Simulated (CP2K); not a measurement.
# Inner-shell spectrum of tetramethylammonium, part 2 of 2

Aim: the absorption lines of gas-phase tetramethylammonium (C K edge), atom by atom, and how they depend on functional, basis and the core-level correction.

CP2K 2026.2; core excitations of tetramethylammonium by linear-response TDDFT with core-valence separation.

So far. Step 2 (Geometry): The optimisation converged. Bond lengths (Å): C1–N2 1.507, N2–C3 1.509, N2–C4 1.508, N2–C5 1.509, C–H 1.095. Step 4 (GW2X correction, C K edge): Against PBEh(45%) in aug-cc-pVDZ, the leading line moves by +6.48 eV, to 291.12 eV.

### Step 5. Another functional, C K edge

Level of this step: core excitations by linear-response TDDFT with core-valence separation, all-electron GAPW, PBE0 (CP2K).

Changed: functional from PBEh(45%) to PBE0.

File run.inp:

```
&GLOBAL
  PROJECT mol
  RUN_TYPE ENERGY
  PRINT_LEVEL LOW
  PREFERRED_DIAG_LIBRARY SCALAPACK
&END GLOBAL
&FORCE_EVAL
  &DFT
    BASIS_SET_FILE_NAME EMSL_BASIS_SETS
    POTENTIAL_FILE_NAME POTENTIAL
    AUTO_BASIS RI_XAS MEDIUM
    CHARGE 1
    &MGRID
      CUTOFF 300
      REL_CUTOFF 50
      NGRIDS 5
    &END MGRID
    &QS
      METHOD GAPW
    &END QS
    &POISSON
      PERIODIC NONE
      PSOLVER WAVELET
    &END POISSON
    &SCF
      SCF_GUESS ATOMIC
      EPS_SCF 1.0E-07
      MAX_SCF 60
    &END SCF
    &XC
      &XC_FUNCTIONAL
        &HYB_GGA_XC_PBEH
        &END HYB_GGA_XC_PBEH
      &END XC_FUNCTIONAL
      &HF
        FRACTION 0.25
        &MEMORY
          MAX_MEMORY 6000
        &END MEMORY
      &END HF
    &END XC
    &XAS_TDP
      &DONOR_STATES
        DEFINE_EXCITED BY_INDEX
        ATOM_LIST 1
        STATE_TYPES 1s
        N_SEARCH 5
        LOCALIZE
      &END DONOR_STATES
      TAMM_DANCOFF T
      N_EXCITED 30
      GRID C 150 200
      &KERNEL
        RI_REGION 3
        &XC_FUNCTIONAL
          &HYB_GGA_XC_PBEH
          &END HYB_GGA_XC_PBEH
        &END XC_FUNCTIONAL
        &EXACT_EXCHANGE
          FRACTION 0.25
        &END EXACT_EXCHANGE
      &END KERNEL
    &END XAS_TDP
    &LOCALIZE
    &END LOCALIZE
  &END DFT
  &SUBSYS
    &CELL
      ABC 13 13 13
      PERIODIC NONE
    &END CELL
    &TOPOLOGY
      &CENTER_COORDINATES
      &END CENTER_COORDINATES
    &END TOPOLOGY
    &COORD
      C    -0.259993   -0.639581   -1.342211
      N    -0.002764   -0.002699   -0.000991
      C     0.067412    1.496443   -0.162314
      C    -1.117595   -0.354611    0.950782
      C     1.308201   -0.504272    0.552680
      H    -1.210726   -0.265214   -1.734945
      H    -0.305632   -1.725835   -1.214417
      H     0.557702   -0.374990   -2.020683
      H     0.255875    1.949348    0.816750
      H    -0.885813    1.855057   -0.563940
      H     0.882077    1.741673   -0.851452
      H    -2.062052    0.017251    0.540441
      H    -1.157122   -1.442933    1.061660
      H    -0.917397    0.115839    1.918967
      H     1.251358   -1.591551    0.667383
      H     2.111576   -0.240825   -0.142960
      H     1.484892   -0.033102    1.525249
    &END COORD
    &KIND C
      BASIS_SET aug-cc-pVDZ
      POTENTIAL ALL
    &END KIND
    &KIND N
      BASIS_SET aug-cc-pVDZ
      POTENTIAL ALL
    &END KIND
    &KIND H
      BASIS_SET aug-cc-pVDZ
      POTENTIAL ALL
    &END KIND
  &END SUBSYS
&END FORCE_EVAL
```

The run is started by

```
OMP_NUM_THREADS=2 cp2k.psmp -i run.inp -o run.out
```

Numbers of over 12 decimals in the logs are rounded to 6 here.

Output:

```text
 [... SCF ...]
 Total energy:                                              -213.912885
 [...]
  # Start of calculations for donor state of type 1s for atom   1 of kind C
    The following localized MO(s) have been associated with the donor state(s)
    based on the overlap with the components of a minimal STO basis:
                                             Spin   MO index     overlap(sum)
                                                1          5          0.99398
    The next best overlap for spin 1 is 0.00000 for MO with index    1
    Mulliken population analysis retricted to the associated MO(s) yields:
                                                  Spin  MO index     charge
                                                     1         5      0.994
    Calculations done:
    First singlet XAS excitation energy (eV):                278.735246
  !===========================================================================!
  !     End of TDDFPT driven X-rays absorption spectroscopy calculations      !
  !===========================================================================!
 ENERGY| Total FORCE_EVAL ( QS ) energy [hartree]           -213.912885
```

Run time: 97 s. Hardware: 2 threads of Arm Neoverse V1, shared host; peak memory 2.5 GiB.

Against PBEh(45%) in aug-cc-pVDZ, the leading line moves by -5.90 eV, to 278.74 eV; the strength of C1's goes from 0.0451 to 0.0195. The next line of C1 over the strength cut lies 1.01 eV higher, against 1.43.

### Step 6. Another basis, C K edge

Changed: basis from aug-cc-pVDZ to pc-1.

File run.inp:

```
&GLOBAL
  PROJECT mol
  RUN_TYPE ENERGY
  PRINT_LEVEL LOW
  PREFERRED_DIAG_LIBRARY SCALAPACK
&END GLOBAL
&FORCE_EVAL
  &DFT
    BASIS_SET_FILE_NAME EMSL_BASIS_SETS
    POTENTIAL_FILE_NAME POTENTIAL
    AUTO_BASIS RI_XAS MEDIUM
    CHARGE 1
    &MGRID
      CUTOFF 300
      REL_CUTOFF 50
      NGRIDS 5
    &END MGRID
    &QS
      METHOD GAPW
    &END QS
    &POISSON
      PERIODIC NONE
      PSOLVER WAVELET
    &END POISSON
    &SCF
      SCF_GUESS ATOMIC
      EPS_SCF 1.0E-07
      MAX_SCF 60
    &END SCF
    &XC
      &XC_FUNCTIONAL
        &HYB_GGA_XC_PBEH
          _BETA 0.45
        &END HYB_GGA_XC_PBEH
      &END XC_FUNCTIONAL
      &HF
        FRACTION 0.45
        &MEMORY
          MAX_MEMORY 6000
        &END MEMORY
      &END HF
    &END XC
    &XAS_TDP
      &DONOR_STATES
        DEFINE_EXCITED BY_INDEX
        ATOM_LIST 1
        STATE_TYPES 1s
        N_SEARCH 5
        LOCALIZE
      &END DONOR_STATES
      TAMM_DANCOFF T
      N_EXCITED 30
      GRID C 150 200
      &KERNEL
        RI_REGION 3
        &XC_FUNCTIONAL
          &HYB_GGA_XC_PBEH
            _BETA 0.45
          &END HYB_GGA_XC_PBEH
        &END XC_FUNCTIONAL
        &EXACT_EXCHANGE
          FRACTION 0.45
        &END EXACT_EXCHANGE
      &END KERNEL
    &END XAS_TDP
    &LOCALIZE
    &END LOCALIZE
  &END DFT
  &SUBSYS
    &CELL
      ABC 13 13 13
      PERIODIC NONE
    &END CELL
    &TOPOLOGY
      &CENTER_COORDINATES
      &END CENTER_COORDINATES
    &END TOPOLOGY
    &COORD
      C    -0.259993   -0.639581   -1.342211
      N    -0.002764   -0.002699   -0.000991
      C     0.067412    1.496443   -0.162314
      C    -1.117595   -0.354611    0.950782
      C     1.308201   -0.504272    0.552680
      H    -1.210726   -0.265214   -1.734945
      H    -0.305632   -1.725835   -1.214417
      H     0.557702   -0.374990   -2.020683
      H     0.255875    1.949348    0.816750
      H    -0.885813    1.855057   -0.563940
      H     0.882077    1.741673   -0.851452
      H    -2.062052    0.017251    0.540441
      H    -1.157122   -1.442933    1.061660
      H    -0.917397    0.115839    1.918967
      H     1.251358   -1.591551    0.667383
      H     2.111576   -0.240825   -0.142960
      H     1.484892   -0.033102    1.525249
    &END COORD
    &KIND C
      BASIS_SET pc-1
      POTENTIAL ALL
    &END KIND
    &KIND N
      BASIS_SET pc-1
      POTENTIAL ALL
    &END KIND
    &KIND H
      BASIS_SET pc-1
      POTENTIAL ALL
    &END KIND
  &END SUBSYS
&END FORCE_EVAL
```

Output:

```text
 [... SCF ...]
 Total energy:                                              -213.883142
 [...]
  # Start of calculations for donor state of type 1s for atom   1 of kind C
    The following localized MO(s) have been associated with the donor state(s)
    based on the overlap with the components of a minimal STO basis:
                                             Spin   MO index     overlap(sum)
                                                1          5          0.99909
    The next best overlap for spin 1 is 0.00000 for MO with index    1
    Mulliken population analysis retricted to the associated MO(s) yields:
                                                  Spin  MO index     charge
                                                     1         5      1.000
    Calculations done:
    First singlet XAS excitation energy (eV):                284.384948
  !===========================================================================!
  !     End of TDDFPT driven X-rays absorption spectroscopy calculations      !
  !===========================================================================!
 ENERGY| Total FORCE_EVAL ( QS ) energy [hartree]           -213.883142
```

Wall time 30 s (2 threads); peak memory 1.3 GiB; 53 s of CPU time.

Against PBEh(45%) in aug-cc-pVDZ, the leading line moves by -0.26 eV, to 284.38 eV; the strength of C1's goes from 0.0451 to 0.0514. The next line of C1 over the strength cut lies 1.84 eV higher, against 1.43.

```
                             atom  energy (eV)  states  strength, one atom
C1 (bonded to N and 3 H), 4 alike       284.38       1              0.0514
                                        286.22       1              0.0030
                                        286.36       2              0.0767
                                        287.76       1              0.0068
```

### Step 7. The C K edge level by level

```
           level  exact exchange (%)  C1 (eV)
            PBE0                  25   278.74
       PBEh(45%)                  45   284.64
PBEh(45%) + GW2X                  45   291.12
```

Leading lines.

### Step 8. Results

```
C 1s ionisation energy, PBEh(45%) + GW2X  : C1 298.43 eV
C K edge, leading lines, PBEh(45%) + GW2X : C1 291.12 eV
```

At the C K edge the leading line of C1 moves from 278.7 eV (PBE0) to 284.6 eV (PBEh(45%)); with GW2X it lies at 291.1 eV (PBEh(45%)). Lines are vertical, at one geometry, with no vibrational structure. GW2X ionisation energies and lines can be off by 1 to 2 eV either way, and a good line position may hide errors that cancel. These values hold no scalar relativity, about 0.1 eV for C 1s. Rydberg lines, and the discretised continuum above threshold, depend on the basis and the box. The ion (charge +1) is isolated, with no counter-ion or solvent.

[Banner, clock and machine lines of the logs are left out without a mark of their own.]

[Logs are printed without paths, hosts, clocks, repeated set-up lines and the standing remarks that a program may print on its own settings, such as how far it seeks lower states.]

[Hosts, paths, dates, database ids (printed as entryN), source tags and the programs' standing remarks are cut or masked in the printed files.]
